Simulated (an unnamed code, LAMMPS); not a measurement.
# An extra electron or hole in amorphous ZrO2 (384 atoms), part 2 of 4

Aim: add and remove one electron in amorphous ZrO2 (384 atoms), with atoms held and relaxed, and read trapping energy and localisation.

unnamed code; Kohn-Sham DFT, r2SCAN, PAW (set soft_2), plane waves.

The cell: 128 Zr and 256 O. The quench rate of 500 K/ps is many orders above laboratory rates. The network of bonds at the start is that of the classical potential that made the cell. Sampling is at Γ alone, for a cell whose shortest periodic width is 17 Å.

So far. Step 2 (Single point at the start): The r.m.s. force at the start is 0.64 eV/Å. Step 3 (Relaxation): The relaxation converged after 19 steps, 19.9 eV below its start, with a largest force component of 0.045 eV/Å.

### 4. Single point at the relaxed geometry

One more single point at the end of the walk gives the fuller output and checks the residual forces.

input.yaml reads:

```yaml
crystal:
  lattice:
    - [16.94083, 0.0, 0.0]
    - [0.0, 16.94083, 0.0]
    - [0.0, 0.0, 16.94083]
  atoms:
    - { symbol: Zr, position: [0.6501, 0.8863, 0.81214] }
    - { symbol: Zr, position: [0.29328, 0.24948, 0.87696] }
    - { symbol: Zr, position: [0.38286, 0.01587, 0.22959] }
    - { symbol: Zr, position: [0.19493, 0.84706, 0.90475] }
    - { symbol: Zr, position: [0.96858, 0.76736, 0.02383] }
    - { symbol: Zr, position: [0.53903, 0.38392, 0.33834] }
    [... 372 atom lines left out ...]
    - { symbol: O, position: [0.66933, 0.58832, 0.49384] }
    - { symbol: O, position: [0.48996, 0.95712, 0.61629] }
    - { symbol: O, position: [0.93249, 0.39014, 0.40214] }
    - { symbol: O, position: [0.76155, 0.43268, 0.07854] }
    - { symbol: O, position: [0.05575, 0.17792, 0.15331] }
    - { symbol: O, position: [0.55782, 0.90462, 0.03454] }
kpoints:
  mp_grid: { grid: [1, 1, 1] }
hamiltonian:
  xc: r2scan
scf:
  occupations: { method: fixed }
output:
  forces: true
  stress: true
  populations: true
  dos:
    method: { smearing: { sigma: 0.1 } }
    de: 0.1
    projected: { site_lists: { O: [O], Zr: [Zr] } }
  eigenvalues: true
  write_density: true
  write_potential: true
  volumetric_format: npy
  elf: true
```

Command:

```
$ dft run input.yaml --threads 11 --pin off --max-ram 102400MiB --backend cuda --events-out ev --progress --plain --runs-dir out
```

Numbers of over 12 decimals in the logs are rounded to 6 here.

The program printed:

```text
[...]
GPU FFT provider: cuFFT
GPU libraries: cuBLAS 13.8.2, cuFFT 12.4.0, cuSOLVER 12.3.4
Crystal: 384 atoms, lattice volume = 4861.878 Å³
Basis set: ecut = 500 eV, 123809 PW (Γ), exchange–correlation on 500×500×500 points (64 copies of the dense FFT grid, shifted against one another)
Bands: 1920, of which v1, the nominal top of the filled ones, is band 1536 counted from 1 (1535 counted from 0)
Symmetry: 1 space group operations
[...]
k-points: 1
[...]
GPU buffer pool allocated for 1953125 grid points (all kernels)
[...]
SCF iter   1: F=—  HF=-683215.839391 eV  |F-HF|=—  |Δ(HF+E_count)|=         —  Δρ=1.53e-2  dr2=1.46e1  dr2_τ=2.32e1  ethr=1.77e-3  ⟨swp⟩=5.0  Hψ=5638  notcnv=0  defer=378
[...]
SCF iter  11: F=-683221.197931 eV  HF=-683221.197931 eV  |F-HF|=9.78e-9  |Δ(HF+E_count)|=   3.59e-8  Δρ=6.04e-7  dr2=1.78e-8  dr2_τ=1.80e-9  ethr=3.26e-12  ⟨swp⟩=6.0  Hψ=10891  notcnv=0
SCF 1 converged in 11 iterations: F = -683221.197931 eV  dr2 = 1.78e-8
[...]
SCF converged after 11 iterations
Free energy (F): -683221.197931 eV
[...]
Internal energy: -683221.197931 eV  (E = F + TS)
E sigma→0 (E₀):  -683221.197931 eV
Fermi energy:    9.216512 eV
[...]
--- Forces (eV/Å), atoms counted from 1 ---
  atom   1  Zr    -0.01116214     0.02045958    -0.01978729
  atom   2  Zr     0.00371785     0.04622494     0.03318932
  atom   3  Zr    -0.00191640     0.00337924    -0.02890616
  atom   4  Zr    -0.03672106     0.00780824    -0.00522849
  atom   5  Zr     0.00348345    -0.00384132    -0.00053750
  atom   6  Zr    -0.02600623    -0.00491414    -0.01071676
  atom   7  Zr    -0.02610994     0.00537919    -0.02700068
  atom   8  Zr    -0.03256768     0.00745152     0.00856683
  atom   9  Zr    -0.02275208     0.01564174    -0.01508307
  atom  10  Zr     0.01592889     0.00260785     0.00901105
  atom  11  Zr    -0.01283968    -0.01478574     0.00280858
  atom  12  Zr     0.00148576     0.01269877     0.00138872
  atom  13  Zr     0.00860446    -0.00040941    -0.00734514
  atom  14  Zr    -0.02656409     0.02020784    -0.00027366
[...]
atom 383  O     -0.00188677    -0.00337688     0.00984181
  atom 384  O      0.00288188     0.00564531    -0.00153847
  max |Σ_I F_I| component: 1.10e-4 eV/Å
--- Stress (GPa, compression-positive) ---
       -3.739859       0.606193       0.203010
        0.606193      -0.935770      -0.827100
        0.203010      -0.827101      -2.795169
  P = ⅓ Tr σ = -2.4903 GPa (-24.903 kbar)
--- Band table (eV) ---
[...]
--- Löwdin populations: 384 sites ---
  site symbol       q [e]
     0     Zr     10.4253
     1     Zr     10.5414
     2     Zr     10.4262
[...]
383      O      6.6930
  spilling = 0.004501 (of n_electrons = 3072.000000)
```

Elapsed: 19 s, on 1 × NVIDIA H100 80GB HBM3 with 11 threads of AMD EPYC 7R13 (Zen 3), shared host; peak memory 6.4 GiB.

That memory is the host's; the program planned 27.6 GiB on the GPU.

The run gave:

- free energy: -683221.1979 eV
- free energy per atom: -1779.2219 eV/atom
- SCF cycles: 11
- pressure: -2.49 GPa
- r.m.s. force component: 0.01052 eV/Å
- longest force: 0.05703 eV/Å
- Fermi energy: 9.217 eV
- gap (highest filled to lowest empty level): 3.777 eV
- spilling of the projection: 0.004501

Löwdin charges by element and coordination (they lack the spilled electrons, 0.036 e an atom on average):

```
element  coordination  atoms  mean charge (e)  spread   least    most
      O           all    256           -0.716  0.0295  -0.786  -0.627
      O             2      9           -0.666  0.0178  -0.694  -0.642
      O             3    188           -0.712  0.0264  -0.781  -0.627
      O             4     58           -0.737  0.0255  -0.786  -0.670
      O             5      1           -0.744       0  -0.744  -0.744
     Zr           all    128             1.54  0.0375    1.45    1.62
     Zr             5      3             1.58  0.0342    1.54    1.62
     Zr             6     78             1.54  0.0356    1.45    1.61
     Zr             7     40             1.54  0.0366    1.46    1.61
     Zr             8      7             1.54  0.0513    1.47    1.60
```

Density of states as counts of states in windows of 1 eV (from the Fermi level), total and the larger projections:

| from (eV) | to (eV) | total | O p | Zr d |
| --- | --- | --- | --- | --- |
| -10 | -6 | 0.0 | 0.0 | 0.0 |
| -6 | -5 | 4.7 | 3.2 | 1.2 |
| -5 | -4 | 271.1 | 188.6 | 69.9 |
| -4 | -3 | 330.6 | 246.3 | 69.6 |
| -3 | -2 | 333.9 | 274.4 | 44.0 |
| -2 | -1 | 370.8 | 330.4 | 27.5 |
| -1 | 0 | 222.1 | 206.9 | 9.9 |
| 0 | 1 | 2.8 | 2.6 | 0.1 |
| 1 | 3 | 0.0 | 0.0 | 0.0 |
| 3 | 4 | 21.4 | 2.2 | 18.2 |
| 4 | 5 | 234.4 | 23.8 | 198.5 |

With fixed occupations the program's Fermi level is the highest filled level; weight inside the gap is the broadening of levels at its edges.

Between -26 and -10 eV lie 512 more states.

The stored curve holds about 2048 of the 3072 electrons; the rest, give or take the few that broadening carries across the Fermi level, lie in deeper levels below its range.

The levels nearest the highest filled one (over half full), pooled over k-points and spins:

```csv
level less the highest filled one (eV),occupation
-0.176,2
-0.140,2
-0.103,2
-0.0892,2
-0.0525,2
0,2
3.78,0
3.80,0
3.83,0
3.84,0
3.85,0
3.88,0
```

Valence density in the ac plane at fractional y = 0.042, with atoms of Zr and O within 0.2 Å of it. It is the smooth field of the valence electrons, not physical close to the nuclei.

Values in e/Å³, 13 rows by 16 columns, each cell a mean:
```
0.1 0.1 0.8 1.3 0.1 0.0 0.2 0.2 1.0 1.6 0.2 0.1 0.1 0.3 1.3 0.2
1.6 2.5 0.3 1.2 0.5 0.5 0.5 0.3 2.3 1.9 1.1 0.7 1.8 1.2 2.1 0.3
0.6 0.5 0.4 2.1 1.1 1.0 0.6 0.1 0.6 0.6 0.1 0.2 1.8 1.4 1.6 0.3
0.4 0.2 1.9 1.2 0.1 0.3 0.6 0.1 0.1 0.4 0.9 0.5 0.3 0.9 2.2 0.3
0.1 0.1 0.1 0.1 0.1 0.2 0.5 0.1 0.0 0.3 2.8 1.0 0.4 1.5 0.4 0.2
1.6 2.5 1.3 0.1 0.0 0.1 0.3 0.3 0.9 0.7 0.8 0.1 0.1 0.2 0.3 2.0
0.8 0.5 0.4 1.4 0.5 0.3 0.8 0.9 2.3 0.3 0.2 0.4 1.0 0.2 0.2 1.1
0.1 0.2 0.2 0.7 0.3 0.6 0.4 0.5 2.9 0.3 0.0 0.2 0.5 0.2 0.0 0.0
0.1 0.5 0.2 0.0 0.1 2.4 1.5 0.2 0.9 0.4 0.1 0.0 0.1 0.3 0.2 0.1
0.1 0.1 0.7 0.2 0.1 0.7 1.7 0.2 0.2 3.0 1.0 0.3 1.4 2.0 2.5 0.3
0.0 0.1 0.3 0.1 0.2 0.4 1.1 1.0 0.5 0.2 0.4 0.6 2.5 0.4 1.5 0.7
0.0 0.2 0.4 0.4 0.5 0.0 0.1 0.8 0.5 0.7 2.9 0.2 0.1 0.2 2.0 1.0
0.2 0.0 0.1 0.7 1.0 0.0 0.2 0.3 0.8 1.3 0.3 0.1 0.1 1.3 2.7 0.3
```
Columns run along a (16.9 Å), rows up along c (16.9 Å). Atoms in or near the plane, at fractional coordinates: Zr at (0.98, 0.54), Zr at (0.55, 0.86), Zr at (0.87, 0.26), Zr at (0.79, 0.84), Zr at (0.66, 0.66), O at (0.92, 0.14), O at (0.36, 0.35), O at (0.56, 0.99), O at (0.88, 0.75), O at (0.60, 0.26), O at (0.52, 0.39), O at (0.76, 0.21), O at (0.23, 0.82), O at (0.10, 0.55) and more.

ELF in the ac plane at fractional y = 0.042, with atoms of Zr and O within 0.2 Å of it. It is the smooth field of the valence electrons, not physical close to the nuclei.

Ten even steps from '0' (0.01) to '9' (0.85), each cell a mean:
```
4310000256520000000222101698796100000232013542013
0245420588851000003788730134421367630000038889720
5987983023334310112366512887952899961466438889830
5887994027988941688510103986961588724954961444201
2245530026888941677410000234321011112677745664112
5311002776434410011100000257875100476421289689325
1244204999820000256664100146642343246520157787201
0123201454200000367775100001017968811111465311122
2000111000110000011211012100016878711432688500233
4205888620000000001110011101465542000121122100145
7827968940000000257763036762499983000000134421695
7614888512456410389994179797147762013320147861587
1000121038999830146652036664101100057762012430012
0000122026888610222210157777620000024431111000000
0013677410232015888850279679730000000013564200000
1013566310000048977972037774222100000013442100001
5200112233200014565531001124788851001110146652046
7410036776410110157785000058967971047883396596147
2100024554203552179895123114787520289679447763112
0000122210014674113423788730012332158888402578863
1002565420001111000026999840169888501331005986896
0000244311478752000111244300169889720000002467752
5520000003899995001343210023322444200000059885114
8840000000257752000121110598895000001232179698138
```
Columns run along a (16.9 Å), rows up along c (16.9 Å). Atoms in or near the plane, at fractional coordinates: Zr at (0.98, 0.54), Zr at (0.55, 0.86), Zr at (0.87, 0.26), Zr at (0.79, 0.84), Zr at (0.66, 0.66), O at (0.92, 0.14), O at (0.36, 0.35), O at (0.56, 0.99), O at (0.88, 0.75), O at (0.60, 0.26), O at (0.52, 0.39), O at (0.76, 0.21), O at (0.23, 0.82), O at (0.10, 0.55) and more.

Between filled and empty levels lie 3.78 eV (at Γ alone); a semilocal functional tends to put such gaps too low. In a disordered cell it changes from sample to sample, and tail or defect levels can set it. Mean Löwdin charges: O -0.72, Zr +1.54 e (they miss 0.45 % of the electrons, so they add up to more than the cell's charge). The largest share in the top eV of filled states is O p (94 % of the projected weight), and in the lowest eV of empty states Zr d (87 % of the projected weight).

### 5. An extra electron, atoms held

The electron count changes by one with the atoms held: a vertical process, on a uniform background, with spin and a narrow Fermi–Dirac smearing. Its energy against the neutral cell hangs on the program's zero of potential.

input.yaml reads:

```yaml
crystal:
  lattice:
    - [16.94083, 0.0, 0.0]
    - [0.0, 16.94083, 0.0]
    - [0.0, 0.0, 16.94083]
  atoms:
    [... the 384 atom lines of step 4 ...]
total_charge: -1
kpoints:
  mp_grid: { grid: [1, 1, 1] }
hamiltonian:
  xc: r2scan
scf:
  occupations: { method: fermi_dirac, width: 0.01 }
  lower_state_search: "off"
output:
  forces: true
  stress: true
  populations: intrinsic
  dos:
    method: { smearing: { sigma: 0.1 } }
    de: 0.1
    projected: { site_lists: { O: [O], Zr: [Zr] } }
  eigenvalues: true
  write_density: true
  write_potential: true
  volumetric_format: npy
magnetization:
  spin_polarized: true
  initial_magnetization: 1
```

The program printed:

```text
[...]
GPU FFT provider: cuFFT
GPU libraries: cuBLAS 13.8.2, cuFFT 12.4.0, cuSOLVER 12.3.4
Crystal: 384 atoms, lattice volume = 4861.878 Å³
Basis set: ecut = 500 eV, 123809 PW (Γ), exchange–correlation on 500×500×500 points (64 copies of the dense FFT grid, shifted against one another)
Bands: 1921, of which v1, the nominal top of the filled ones, is band 1537 counted from 1 (1536 counted from 0)
Symmetry: 1 space group operations
[...]
k-points: 1
[...]
Starting moments: Σ|m| = 1 μB on 384 of 384 sites
[...]
GPU buffer pool allocated for 1953125 grid points (all kernels)
[...]
SCF iter   1: F=-683145.090599 eV  HF=-683204.663369 eV  |F-HF|=5.96e1  |Δ(HF+E_count)|=         —  Δρ=3.01e-2 (↑3.00e-2 ↓3.01e-2)  dr2=1.96e2  dr2_τ=9.51e0  dr2_m=3.99e-2  M=1.000 μB ∫|m|=1.066 μB  β_m=1.00  ethr=3.10e-3  ⟨swp⟩=6.0  Hψ=12578  notcnv=0  defer=390
[...]
spin=Collinear: Resta preconditioning applied to the charge; magnetization (m = ρ↑ − ρ↓) channel mixes plain (no charge-response kernel on spin).
SCF iter   2: F=-683189.218405 eV  HF=-683195.531653 eV  |F-HF|=6.31e0  |Δ(HF+E_count)|=         —  Δρ=2.12e-2 (↑2.11e-2 ↓2.12e-2)  dr2=8.66e1  dr2_τ=1.23e0  dr2_m=1.33e-3  M=0.915 μB ∫|m|=1.013 μB  β_m=0.30  ethr=3.10e-3  ⟨swp⟩=3.0  Hψ=6537  notcnv=0  defer=709
[...]
SCF iter   9: F=-683208.177656 eV  HF=-683208.186847 eV  |F-HF|=9.19e-3  |Δ(HF+E_count)|=   1.60e-2  Δρ=4.97e-4 (↑4.97e-4 ↓4.50e-4)  dr2=4.74e-2  dr2_τ=1.10e-3  dr2_m=3.31e-3  M=0.505 μB ∫|m|=0.602 μB  β_m=1.00  ethr=6.41e-6  ⟨swp⟩=7.0  Hψ=3389  notcnv=0  defer=672
[...]
spin-set hold released at iteration 9 (site moments contracting): the magnetisation degrees of freedom join the quasi-Newton model from the next iteration; the mixer history was flushed
SCF iter  10: F=-683208.115525 eV  HF=-683208.193684 eV  |F-HF|=7.82e-2  |Δ(HF+E_count)|=   6.84e-3  Δρ=5.86e-4 (↑5.86e-4 ↓2.87e-4)  dr2=1.13e-1  dr2_τ=6.13e-4  dr2_m=2.96e-3  M=0.330 μB ∫|m|=0.427 μB  β_m=0.98  ethr=1.54e-6  ⟨swp⟩=6.0  Hψ=6291  notcnv=0  defer=672  κ⁻¹=1.0e0(r=1)
SCF iter  11: F=-683208.127298 eV  HF=-683208.195092 eV  |F-HF|=6.78e-2  |Δ(HF+E_count)|=   1.41e-3  Δρ=5.41e-4 (↑5.41e-4 ↓2.77e-4)  dr2=9.94e-2  dr2_τ=4.70e-4  dr2_m=2.28e-3  M=0.347 μB ∫|m|=0.436 μB  β_m=0.53  ethr=1.54e-6  ⟨swp⟩=4.5  Hψ=3822  notcnv=0  defer=669  κ⁻¹=2.9e-3(r=2)
[...]
SCF iter  25: F=-683208.190949 eV  HF=-683208.190949 eV  |F-HF|=2.19e-8  |Δ(HF+E_count)|=   5.45e-8  Δρ=8.74e-7 (↑8.74e-7 ↓8.58e-7)  dr2=1.76e-7  dr2_τ=2.10e-9  dr2_m=2.40e-9  M=0.822 μB ∫|m|=0.920 μB  β_m=1.20  ethr=1.55e-11  ⟨swp⟩=2.0  Hψ=6209  notcnv=0  defer=669  κ⁻¹=1.2e-5(r=8)
SCF iter  26: F=-683208.190949 eV  HF=-683208.190949 eV  |F-HF|=1.58e-8  |Δ(HF+E_count)|=   7.17e-8  Δρ=5.67e-7 (↑5.67e-7 ↓5.28e-7)  dr2=6.05e-8  dr2_τ=8.97e-10  dr2_m=8.29e-10  M=0.822 μB ∫|m|=0.921 μB  ethr=3.25e-12  ⟨swp⟩=16.0  Hψ=27175  notcnv=0
SCF 1 converged in 26 iterations: F = -683208.190949 eV  dr2 = 6.05e-8
[...]
this state was not tested for a lower state beside it, because the mixer in use, unlike msr1, does not test its closes by its own steps (another_mixer; see scf.mixing.algorithm and scf.lower_state_search)
SCF converged after 26 iterations
Magnetization: 0.8218 μB (1536.9109 up, 1536.0891 down)
Absolute magnetization: 0.9285 μB (∫|ρ↑−ρ↓|, with the PAW one-centre terms)
[...]
Per-site moments (μB) at R_I (Å): [(0.00104576, 0.863648), (0.00263685, 0.809293), (0.00418689, 0.816912), (0.000275974, 0.855485), (0.000613747, 0.834085), [...]
Free energy (F): -683208.190949 eV
[...]
Internal energy: -683208.170559 eV  (E = F + TS)
E sigma→0 (E₀):  -683208.180754 eV
Entropy (-TS):   -0.020390 eV (-0.053 meV/atom)
Fermi energy:    13.030551 eV
[...]
Σ components = -683208.190949   (vs F -683208.190949, Δ=0.00e0)
--- Forces (eV/Å), atoms counted from 1 ---
  atom   1  Zr    -0.11007677     0.07713231     0.05652998
  atom   2  Zr     0.06079073     0.03848947    -0.04084845
  atom   3  Zr     0.06968546     0.04070945    -0.11761142
  atom   4  Zr     0.02228809     0.04515962     0.01048621
[...]
atom 384  O      0.08103967    -0.08561181     0.02079281
  max |Σ_I F_I| component: 1.19e-4 eV/Å
--- Stress (GPa, compression-positive) ---
       -3.790595       0.603768       0.196282
        0.603768      -0.987825      -0.809995
        0.196283      -0.809995      -2.841741
  P = ⅓ Tr σ = -2.5401 GPa (-25.401 kbar)
--- Band table (eV) ---
[...]
--- intrinsic populations: 384 sites ---
  site symbol       q [e]    m [muB]
     0     Zr     10.4389     0.0025
     1     Zr     10.5600     0.0090
     2     Zr     10.4438     0.0100
[...]
383      O      6.7415    -0.0007
  spilling = 0.000000 (of n_electrons = 3073.000000)
```

Elapsed: 44 s, on 1 × NVIDIA H100 80GB HBM3 with 11 threads; peak memory 6.8 GiB; 1.9 min of CPU time.

That memory is the host's; the program planned 45.7 GiB on the GPU.

The program notes that the stability of the SCF solution was not settled.

An extra electron, atoms held: the energy stands 13.0 eV above that of the reference, with a moment of 0.82 μB.

The levels nearest the highest filled one (over half full), pooled over k-points and spins:

| level less the highest filled one (eV) | occupation |
| --- | --- |
| -3.87 | 1 |
| -3.75 | 1 |
| -3.75 | 1 |
| 0 | 0.588 |
| 0.0177 | 0.195 |
| 0.0278 | 0.081 |
| 0.0306 | 0.063 |
| 0.0351 | 0.041 |

Spin density in the ac plane at fractional y = 0.042, with atoms of Zr and O within 0.2 Å of it.

Ten even steps from '0' (-0.28 × 1e-2 e/Å³) to '9' (1.71 × 1e-2 e/Å³), each cell a mean:
```
1111111111111111111111111110011111111111111111111
1111111122111111111111111211331111111111111111111
1111111111111111222111111342652111111111111111111
1111111111111111341244447962311111111111111111111
1111111111111111331565456751111111111111111111122
1111111111111111111122222211111111111111111111112
1111111111111111111111111111111111111111111111111
1111111111111111111111111111111111211111111111111
1111111111111111111111111111111111111111111111111
1111111111111111111111111111111111111111111111111
1111111111111111111111111111111111111111111111111
1111111111111111111111111111111111111111111111111
1111111111111111111111111111111111111111111111111
1111111111111111111111111111111111111111111111111
1111111111111111111111111111111111111111111111111
1111111111111111111111111111111111111111111111111
1111111111111111111111111111111111111111111111111
1111111111111111221221111111111111111111111112111
1111111111111111111111111111111111111111111111111
1111111111111111111111111111111111111111111111111
1111111111111111111111111111111111111111111111111
1111111111111111111111112332111111111111111111111
1111111111111111111111124542111111111111111111111
1111111111111111111111111110011111111111111111111
```
Columns run along a (16.9 Å), rows up along c (16.9 Å). Atoms in or near the plane, at fractional coordinates: Zr at (0.98, 0.54), Zr at (0.55, 0.86), Zr at (0.87, 0.26), Zr at (0.79, 0.84), Zr at (0.66, 0.66), O at (0.92, 0.14), O at (0.36, 0.35), O at (0.56, 0.99), O at (0.88, 0.75), O at (0.60, 0.26), O at (0.52, 0.39), O at (0.76, 0.21), O at (0.23, 0.82), O at (0.10, 0.55) and more.

(Continued in part 3 of 4.)

[Logs are printed without paths, hosts, clocks, repeated set-up lines and the standing remarks that a program may print on its own settings, such as how far it seeks lower states.]

[Hosts, paths, dates, database ids (printed as entryN), source tags and the programs' standing remarks are cut or masked in the printed files.]
